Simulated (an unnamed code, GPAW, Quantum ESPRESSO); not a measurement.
## TiSi2: valence-band photoemission

Wanted: projected DOS of TiSi2, weighted into photoemission and X-ray emission spectra, at several levels of theory.

Calculated with the unnamed code, Quantum ESPRESSO 7.5 and GPAW 26.7.0; DFT, PBE, plane-wave PAW, default files, scalar-relativistic, in the first sound run; inputs show where later runs differ.

Report form: the programs' logs are mostly left out.

The database entry behind the starting cell is an old determination (1939), so it need not match the best structure at ambient conditions.

## (1) The structure

It takes space group Fddd (No. 70, orthorhombic). Conventional cell: a = 4.773 Å, b = 8.236 Å, c = 8.523 Å, α = 90.00°, β = 90.00°, γ = 90.00°. Nearest to Ti lie 10 Si at 2.54 to 2.75 Å. Nearest to Si lie 5 Ti at 2.54 to 2.75 Å and 5 Si at 2.54 to 2.75 Å. Farther neighbours are not listed.

As a file:

```cif
data_structure
_symmetry_space_group_name_H-M 'P 1'
_symmetry_Int_Tables_number 1
_cell_length_a 5.9261
_cell_length_b 4.8842
_cell_length_c 4.7595
_cell_angle_alpha 75.818
_cell_angle_beta 53.042
_cell_angle_gamma 51.140
_cell_volume 83.76
loop_
_atom_site_label
_atom_site_type_symbol
_atom_site_fract_x
_atom_site_fract_y
_atom_site_fract_z
_atom_site_occupancy
Ti1 Ti 0.50000 0.50000 0.50000 1
Ti2 Ti 0.75000 0.75000 0.75000 1
Si3 Si 0.83300 0.16700 0.83300 1
Si4 Si 0.16700 0.83300 0.16700 1
Si5 Si 0.41700 0.08300 0.41700 1
Si6 Si 0.08300 0.41700 0.08300 1
```

## (2) The base run

The base run gives the projected DOS, from which the spectra are built. The DOS is taken on a denser mesh than the density.

File input.yaml:

```yaml
crystal:
  lattice:
    - [0.0, 4.118, 4.2615]
    - [2.3865, 0.0, 4.2615]
    - [2.3865, 4.118, 0.0]
  atoms:
    - { symbol: Ti, position: [0.5, 0.5, 0.5] }
    - { symbol: Ti, position: [0.75, 0.75, 0.75] }
    - { symbol: Si, position: [0.833, 0.167, 0.833] }
    - { symbol: Si, position: [0.167, 0.833, 0.167] }
    - { symbol: Si, position: [0.417, 0.083, 0.417] }
    - { symbol: Si, position: [0.083, 0.417, 0.083] }
kpoints:
  mp_grid: { grid: [10, 10, 10] }
  band_path:
    path:
      - [[0.0, 0.0, 0.0], [0.5, 0.0, 0.5], [1.0, 0.5, 0.5], [0.5, 0.5, 0.0], [0.0, 0.0, 0.0], [0.0, 0.412367, 0.412367]]
      - [[1.0, 0.587633, 0.587633], [1.0, 0.5, 0.5]]
      - [[0.5, 0.0, 0.5], [0.5, 0.244441, 0.744441]]
      - [[0.5, 0.755559, 0.255559], [0.5, 0.5, 0.0]]
      - [[0.0, 0.0, 0.0], [0.5, 0.5, 0.5]]
    npoints: 10
scf:
  occupations: { method: fermi_dirac, width: 0.05 }
  n_extra_bands: 16
hamiltonian:
  xc: pbe
  pseudopotentials: { kind: paw }
output:
  forces: true
  stress: true
  dos:
    projected: true
    de: 0.05
    e_range: [-30, 12]
    nscf_kmesh: { grid: [16, 16, 16] }
  fatbands: true
```

On the command line:

```console
dft run input.yaml --threads 2 --pin off --max-ram 6144MiB --backend cpu --events-out ev --progress --plain --runs-dir out
```

It took 54 s on 2 threads of Arm Neoverse V1, shared host; peak memory 1 GiB; 1.8 min of CPU time.

Numbers from this step:

| Quantity | Value |
| --- | --- |
| free energy | -7545.9121 eV |
| energy at zero smearing | -7545.9037 eV |
| smearing term TS | 0.01698 eV |
| Fermi energy | 12.67 eV |
| symmetry operations | 8 |
| pressure | 2.290 GPa |
| zero of energy | Fermi level |
| share of occupied states in no projected shell | 0.0181 of the occupied states in the window |
| DOS at the Fermi level | 2.179 states/eV/cell |

Electronic bands along the path, in eV, zero at the Fermi level; # counts the bands kept:

| point | #9 | #10 | #11 | #12 | #13 | #14 | #15 | #16 |
| --- | --- | --- | --- | --- | --- | --- | --- | --- |
| Γ | -2.25 | -1.95 | -1.72 | -1.51 | -0.94 | 2.02 | 3.21 | 3.30 |
| halfway | -1.87 | -1.52 | -1.47 | -1.32 | -1.15 | 1.62 | 2.93 | 3.09 |
| Y | -2.41 | -2.41 | -0.85 | -0.85 | 1.26 | 1.26 | 3.29 | 3.29 |
| halfway | -1.11 | -1.11 | -0.73 | -0.73 | 0.97 | 0.97 | 2.63 | 2.63 |
| T | -1.27 | -1.27 | -0.66 | -0.66 | 0.93 | 0.93 | 2.29 | 2.29 |
| halfway | -1.32 | -1.32 | -0.55 | -0.55 | 0.79 | 0.79 | 2.04 | 2.04 |
| Z | -1.61 | -1.61 | -1.04 | -1.04 | 0.81 | 0.81 | 3.23 | 3.23 |
| halfway | -1.77 | -1.67 | -1.63 | -1.35 | -1.10 | 1.42 | 3.16 | 3.19 |
| Γ | -2.25 | -1.95 | -1.72 | -1.51 | -0.94 | 2.02 | 3.21 | 3.30 |
| halfway | -2.12 | -0.33 | -0.23 | 0.07 | 0.12 | 1.56 | 1.68 | 2.05 |
| Σ0 | -1.38 | -0.45 | 0.01 | 0.08 | 0.82 | 0.99 | 1.82 | 2.57 |
| jump to U0 | -1.38 | -0.45 | 0.01 | 0.08 | 0.82 | 0.99 | 1.82 | 2.57 |
| halfway | -1.04 | -0.84 | -0.59 | -0.28 | 0.90 | 0.95 | 2.05 | 2.50 |
| T | -1.27 | -1.27 | -0.66 | -0.66 | 0.93 | 0.93 | 2.29 | 2.29 |
| jump to Y | -2.41 | -2.41 | -0.85 | -0.85 | 1.26 | 1.26 | 3.29 | 3.29 |
| halfway | -1.56 | -1.56 | -1.18 | -1.18 | 1.34 | 1.34 | 2.80 | 2.80 |
| C0 | -1.74 | -1.74 | -1.34 | -1.34 | 1.40 | 1.40 | 2.14 | 2.14 |
| jump to A0 | -1.74 | -1.74 | -1.34 | -1.34 | 1.40 | 1.40 | 2.14 | 2.14 |
| halfway | -1.75 | -1.75 | -1.18 | -1.18 | 1.24 | 1.24 | 1.83 | 1.83 |
| Z | -1.61 | -1.61 | -1.04 | -1.04 | 0.81 | 0.81 | 3.23 | 3.23 |
| jump to Γ | -2.25 | -1.95 | -1.72 | -1.51 | -0.94 | 2.02 | 3.21 | 3.30 |
| halfway | -1.80 | -1.42 | -1.22 | -1.02 | -0.36 | 1.41 | 2.65 | 2.73 |
| L | -1.98 | -1.09 | -0.05 | 0.17 | 1.04 | 1.35 | 1.77 | 2.25 |

Of the projections kept (Ti s, Ti d, Si s, Si p, not projected), the largest for each band there; the rest of the weight can lie on other orbitals:

| point | #9 | #10 | #11 | #12 | #13 | #14 | #15 | #16 |
| --- | --- | --- | --- | --- | --- | --- | --- | --- |
| Γ | Si p 0.55 | Si p 0.95 | Si p 0.75 | Si p 0.66 | Ti d 0.81 | Ti d 0.98 | Ti d 0.68 | Ti d 0.43 |
| Y | Ti d 0.40 | Ti d 0.40 | Ti d 0.74 | Ti d 0.74 | Ti d 0.80 | Ti d 0.80 | Ti d 0.69 | Ti d 0.69 |
| T | Ti d 0.56 | Ti d 0.56 | Ti d 0.61 | Ti d 0.61 | Ti d 0.75 | Ti d 0.75 | Ti d 0.59 | Ti d 0.59 |
| Z | Si p 0.74 | Si p 0.74 | Ti d 0.72 | Ti d 0.72 | Ti d 0.64 | Ti d 0.64 | Ti d 0.58 | Ti d 0.58 |
| Γ | Si p 0.55 | Si p 0.95 | Si p 0.75 | Si p 0.66 | Ti d 0.81 | Ti d 0.98 | Ti d 0.68 | Ti d 0.43 |
| Σ0 | Si p 0.51 | Ti d 0.71 | Ti d 0.70 | Ti d 0.78 | Ti d 0.75 | Ti d 0.84 | Si p 0.49 | Ti d 0.82 |

The DOS has structure finer than the step of the table below, so its rows give means over 0.5 eV, whole bins alone (the curve runs from -14.1 to 7.03 eV). Peaks (eV: height): total -1.07: 5.72, 2.83: 8.29, 3.62: 5.78, 4.22: 6.35; Si 3p -4.67: 1.54, -2.08: 2.56, -1.57: 2.60, 4.22: 2.06; Ti 3d -1.07: 3.34, 1.32: 3.00, 2.83: 5.62, 3.62: 2.73; Si 3s -10.57: 0.831, -8.18: 0.887, 3.12: 0.941, 3.62: 0.830; Ti 4s -11.47: 0.182, -4.17: 0.142, 4.03: 0.512, 5.83: 0.246.

* holds the states left over by the projection beside any projected weight of its own. Table of DOS by E, zero at the Fermi level; means over each step; values in states/eV/cell:

| E (eV) | total | Si 3p | Ti 3d | Si 3s | Ti 4s | Ti 4p* |
| --- | --- | --- | --- | --- | --- | --- |
| -13.0 | 0 | 0 | 0 | 0 | 0 | 0 |
| -12.5 | 0.152 | 0.00748 | 2.7e-4 | 0.0781 | 0.0653 | 3.2e-4 |
| -12.0 | 0.468 | 0.0554 | 0.00211 | 0.243 | 0.165 | 0.00296 |
| -11.5 | 0.688 | 0.131 | 0.00680 | 0.361 | 0.181 | 0.00737 |
| -11.0 | 0.939 | 0.235 | 0.0169 | 0.507 | 0.166 | 0.0131 |
| -10.5 | 1.32 | 0.391 | 0.0386 | 0.744 | 0.120 | 0.0224 |
| -10.0 | 0.805 | 0.265 | 0.0364 | 0.434 | 0.0563 | 0.0132 |
| -9.5 | 1.16 | 0.411 | 0.0723 | 0.575 | 0.0826 | 0.0167 |
| -9.0 | 1.18 | 0.432 | 0.0846 | 0.584 | 0.0647 | 0.0171 |
| -8.5 | 1.28 | 0.458 | 0.109 | 0.639 | 0.0590 | 0.0191 |
| -8.0 | 1.80 | 0.638 | 0.202 | 0.844 | 0.0952 | 0.0220 |
| -7.5 | 1.23 | 0.448 | 0.154 | 0.562 | 0.0491 | 0.0144 |
| -7.0 | 1.08 | 0.412 | 0.133 | 0.472 | 0.0520 | 0.0133 |
| -6.5 | 1.32 | 0.471 | 0.165 | 0.599 | 0.0694 | 0.0186 |
| -6.0 | 1.61 | 0.562 | 0.202 | 0.740 | 0.0750 | 0.0274 |
| -5.5 | 1.14 | 0.540 | 0.156 | 0.346 | 0.0798 | 0.0162 |
| -5.0 | 1.73 | 1.16 | 0.202 | 0.228 | 0.113 | 0.0274 |
| -4.5 | 2.09 | 1.32 | 0.307 | 0.303 | 0.123 | 0.0357 |
| -4.0 | 2.09 | 1.28 | 0.338 | 0.301 | 0.132 | 0.0405 |
| -3.5 | 2.29 | 1.42 | 0.397 | 0.315 | 0.109 | 0.0543 |
| -3.0 | 2.69 | 1.60 | 0.590 | 0.316 | 0.107 | 0.0731 |
| -2.5 | 3.17 | 1.91 | 0.799 | 0.293 | 0.0647 | 0.0986 |
| -2.0 | 3.96 | 2.22 | 1.31 | 0.254 | 0.0521 | 0.128 |
| -1.5 | 4.81 | 2.29 | 2.10 | 0.186 | 0.0537 | 0.177 |
| -1.0 | 4.82 | 1.66 | 2.80 | 0.143 | 0.0312 | 0.190 |
| -0.5 | 2.99 | 0.838 | 1.92 | 0.0974 | 0.0158 | 0.122 |
| 0.0 | 2.15 | 0.501 | 1.49 | 0.0590 | 0.0109 | 0.0930 |
| 0.5 | 1.55 | 0.332 | 1.09 | 0.0432 | 0.00892 | 0.0767 |
| 1.0 | 3.36 | 0.607 | 2.44 | 0.118 | 0.0225 | 0.174 |
| 1.5 | 2.63 | 0.376 | 1.92 | 0.159 | 0.0410 | 0.137 |
| 2.0 | 2.31 | 0.677 | 1.28 | 0.233 | 0.0333 | 0.0952 |
| 2.5 | 5.75 | 1.18 | 3.64 | 0.552 | 0.0966 | 0.283 |
| 3.0 | 6.77 | 1.02 | 4.45 | 0.824 | 0.140 | 0.336 |
| 3.5 | 4.46 | 0.933 | 2.17 | 0.625 | 0.261 | 0.472 |
| 4.0 | 5.46 | 1.58 | 2.29 | 0.606 | 0.393 | 0.585 |
| 4.5 | 4.56 | 1.56 | 1.61 | 0.470 | 0.290 | 0.631 |
| 5.0 | 3.50 | 1.40 | 1.03 | 0.314 | 0.210 | 0.550 |
| 5.5 | 3.23 | 1.42 | 0.808 | 0.216 | 0.197 | 0.586 |
| 6.0 | 3.30 | 1.56 | 0.669 | 0.223 | 0.214 | 0.638 |
| 6.5 | 3.73 | 1.86 | 0.645 | 0.194 | 0.240 | 0.791 |

This run's widths, added to any smearing of the DOS itself: Gaussian 0.2 eV, Lorentzian 0.1 eV. Table of intensity by binding energy, zero at the Fermi level; values in % of the maximum within 13 eV:

| binding energy (eV) | 21.2 eV | 60 eV | 250 eV | 1486.7 eV | 8047.8 eV |
| --- | --- | --- | --- | --- | --- |
| -1 | 0.832 | 0.839 | 0.864 | 0.957 | 0.436 |
| 0 | 29.3 | 28.9 | 27.6 | 22.8 | 6.72 |
| 1 | 95.3 | 95.0 | 94.2 | 85.5 | 26.9 |
| 2 | 50.6 | 53.3 | 61.8 | 84.7 | 41.1 |
| 3 | 23.9 | 26.6 | 35.4 | 69.7 | 47.4 |
| 4 | 14.9 | 17.3 | 25.4 | 60.3 | 46.3 |
| 5 | 9.72 | 12.0 | 19.3 | 49.0 | 37.6 |
| 6 | 9.49 | 11.9 | 20.9 | 87.4 | 86.1 |
| 7 | 6.46 | 8.16 | 14.3 | 58.7 | 57.5 |
| 8 | 9.62 | 12.4 | 22.6 | 98.6 | 98.2 |
| 9 | 5.00 | 7.03 | 14.4 | 69.0 | 69.6 |
| 10 | 2.69 | 4.12 | 9.38 | 49.6 | 51.4 |
| 11 | 2.06 | 3.82 | 9.99 | 60.3 | 66.5 |
| 12 | - | 1.59 | 4.59 | 31.7 | 37.9 |
| 13 | - | 0.105 | 0.225 | 1.23 | 1.37 |
| 14 | - | 0.0581 | 0.106 | 0.475 | 0.496 |

Maxima picked by a test of local sharpness, so broad peaks and shoulders can be missing; peaks within 0.45 eV of a curve's cut are left out. Valence peaks, by row:

| photon energy (eV) | binding energy (eV) | height (% of the maximum within 13 eV) | main shell | its share (%) |
| --- | --- | --- | --- | --- |
| 21.2 | 9.3 | 5.487 | Ti 3d | 56.12 |
| 21.2 | 7.95 | 9.695 | Ti 3d | 70.04 |
| 21.2 | 6 | 9.525 | Ti 3d | 72.08 |
| 21.2 | 2 | 51.07 | Ti 3d | 89.84 |
| 21.2 | 1.1 | 100 | Ti 3d | 95.77 |
| 60 | 10.45 | 6.046 | Si 3s | 51.2 |
| 60 | 9.3 | 7.824 | Ti 3d | 37.93 |
| 60 | 8 | 12.46 | Ti 3d | 51.78 |
| 60 | 6 | 12 | Ti 3d | 55.14 |
| 60 | 4.6 | 16.42 | Ti 3d | 60.38 |
| 60 | 2 | 53.84 | Ti 3d | 82.11 |
| 60 | 1.1 | 100 | Ti 3d | 92.27 |
| 250 | 10.5 | 14.88 | Si 3s | 65.88 |
| 250 | 9.3 | 16.37 | Si 3s | 54.48 |
| 250 | 8.05 | 22.7 | Si 3s | 49.06 |
| 250 | 6 | 20.99 | Si 3s | 46.42 |
| 250 | 4.65 | 25.23 | Si 3p | 47.4 |
| 250 | 2 | 62.39 | Ti 3d | 62.37 |
| 250 | 1.15 | 100 | Ti 3d | 80.33 |
| 1487 | 10.5 | 84.49 | Si 3s | 85.99 |
| 1487 | 9.3 | 79.83 | Si 3s | 82.85 |
| 1487 | 8.1 | 100 | Si 3s | 82.53 |
| 1487 | 6 | 87.83 | Si 3s | 82.25 |
| 1487 | 4.65 | 61.4 | Si 3s | 48.84 |
| 1487 | 3.7 | 66.2 | Si 3s | 50.21 |
| 1487 | 2.75 | 76.15 | Si 3s | 41.41 |
| 1487 | 2.05 | 86.6 | Si 3p | 41.02 |
| 1487 | 1.2 | 94.71 | Ti 3d | 45.9 |
| 8048 | 10.55 | 89.49 | Si 3s | 88.21 |
| 8048 | 9.3 | 81.42 | Si 3s | 88.61 |
| 8048 | 8.1 | 100 | Si 3s | 90.04 |
| 8048 | 6 | 86.47 | Si 3s | 91.14 |
| 8048 | 4.6 | 46.7 | Si 3s | 71.04 |
| 8048 | 3.75 | 49.97 | Si 3s | 72.95 |
| 8048 | 2.85 | 49.02 | Si 3s | 70.76 |
| 8048 | 2.15 | 42.98 | Si 3s | 69.18 |
| 8048 | 1.55 | 35.09 | Si 3s | 59.03 |

The intensity has structure finer than the step of the table below, so its rows give means over 1 eV, whole bins alone (the curve runs from -14.1 to 1.43 eV). Peaks (eV: height): Ti L-alpha -1.1: 100.0; Si K-beta -1.9: 100.0; Si K-beta, E along x -2.1: 99.8; Si K-beta, E along y -1.5: 110; Si K-beta, E along z -2.3: 101.

Shapes are the site's partial DOS without matrix elements, which overweights lines from ligand s bands. Table of intensity by emission energy less the core level's binding energy, zero at the Fermi level; means over each step; values in % of the unpolarised maximum:

| emission energy less the core level's binding energy (eV) | Ti L-alpha | Si K-beta | Si K-beta, E along x | Si K-beta, E along y | Si K-beta, E along z | Si L2,3 |
| --- | --- | --- | --- | --- | --- | --- |
| -13 | 0.131 | 1.42 | 1.35 | 1.41 | 1.50 | 3.45 |
| -12 | 0.317 | 4.82 | 4.50 | 4.80 | 5.17 | 30.9 |
| -11 | 1.06 | 12.4 | 11.7 | 12.2 | 13.4 | 68.7 |
| -10 | 2.26 | 17.6 | 14.8 | 17.6 | 20.3 | 72.8 |
| -9 | 4.17 | 22.5 | 19.8 | 21.4 | 26.3 | 79.4 |
| -8 | 6.99 | 26.6 | 28.0 | 22.7 | 29.0 | 93.4 |
| -7 | 6.93 | 25.2 | 28.8 | 21.6 | 25.3 | 71.8 |
| -6 | 8.25 | 31.2 | 36.5 | 28.7 | 28.4 | 77.5 |
| -5 | 10.5 | 51.6 | 56.3 | 56.9 | 41.7 | 39.2 |
| -4 | 16.2 | 66.7 | 72.1 | 61.1 | 66.9 | 40.2 |
| -3 | 28.2 | 81.9 | 81.6 | 72.1 | 92.0 | 40.8 |
| -2 | 60.5 | 97.9 | 96.4 | 99.4 | 97.8 | 32.4 |
| -1 | 93.3 | 74.4 | 67.9 | 88.8 | 66.2 | 18.9 |
| 0 | 41.8 | 25.6 | 23.7 | 29.7 | 22.9 | 5.83 |

Window up to 7.0 eV. Shell moments, by row:

| element | shell | occupied states an atom | centre of occupied part (eV) | rms width of occupied part (eV) | centre up to the window's top (eV) | rms width up to the window's top (eV) |
| --- | --- | --- | --- | --- | --- | --- |
| Ti | 4s | 0.5471 | -7.294 | 3.526 | -1.123 | 6.539 |
| Ti | 4p* | 0.306 | -3.066 | 2.832 | 3.418 | 3.503 |
| Ti | 3d | 3.249 | -2.212 | 2.161 | 1.238 | 3.075 |
| Si | 3s | 1.275 | -7.244 | 2.958 | -3.783 | 5.712 |
| Si | 3p | 2.68 | -3.984 | 2.794 | -0.3451 | 4.832 |

Shapes are the site's partial DOS without matrix elements, which overweights lines from ligand s bands. Emission peaks, by row:

| line | energy (eV) | height (%) |
| --- | --- | --- |
| Ti L-alpha | -7.85 | 7.542 |
| Ti L-alpha | -1.1 | 100 |
| Si K-beta | -8 | 27.33 |
| Si K-beta | -1.9 | 100 |
| Si K-beta, E along x | -10.4 | 14.89 |
| Si K-beta, E along x | -7.85 | 29.33 |
| Si K-beta, E along x | -2.1 | 99.82 |
| Si K-beta, E along y | -8.1 | 23.18 |
| Si K-beta, E along y | -4.6 | 65.99 |
| Si K-beta, E along y | -1.5 | 110.2 |
| Si K-beta, E along z | -8.1 | 29.96 |
| Si K-beta, E along z | -2.25 | 100.7 |
| Si L2,3 | -10.55 | 84.15 |
| Si L2,3 | -8.1 | 100 |
| Si L2,3 | -6.15 | 87.2 |

Recipe: projected DOS times atomic cross section and asymmetry factor (unpolarised light, 60° from the beam), occupied states only, Fermi edge at 77 K, a Lorentzian width of 0.1 eV growing by 0 eV per eV of binding energy, and a resolution of 0.2 eV. Curves are cut 10 eV under the photon energy, above any shell that the free atom's threshold puts out of reach, or at the lower edge of the window: 11.2 eV at 21.2 eV, 14.1 eV at 60 eV, 14.1 eV at 250 eV, 14.1 eV at 1486.7 eV and 14.1 eV at 8047.8 eV. A star in tables and legends marks shells that hold the states left over by the projection (1.8 % of the filled ones), a stand-in for orbitals that the files don't project on. Matrix elements of the solid and inelastic losses aren't modelled, nor non-dipole terms, which matter above 3 keV.

Share of each shell in the spectrum's area (%), by photon energy:

| shell | 21.2 eV | 60 eV | 250 eV | 1486.7 eV | 8047.8 eV |
| --- | --- | --- | --- | --- | --- |
| Ti 4s | 0.4 | 0.5 | 1.4 | 5.6 | 11.6 |
| Ti 3d | 87.2 | 76.8 | 52.5 | 12.4 | 1.0 |
| Si 3s | 3.6 | 7.9 | 19.4 | 61.2 | 81.6 |
| Si 3p | 8.6 | 14.7 | 26.4 | 20.1 | 5.4 |

At the Fermi level the DOS is 2.18 states/eV a cell, and on the broadened curves Ti 3d holds 70 % of the total there.

[end of part 1 of 3]

[Logs are printed without paths, hosts, clocks, repeated set-up lines and the standing remarks that a program may print on its own settings, such as how far it seeks lower states.]

[Hosts, paths, dates, database ids (printed as entryN), source tags and the programs' standing remarks are cut or masked in the printed files.]

[Maps of the electrostatic potential energy from the unnamed code leave out the sawtooth potential of an applied field or a dipole correction, so their vacuum need not be flat; work functions include it.]

[Peak lists hold at most the 14 tallest peaks of each spectrum; further lines can be left out.]
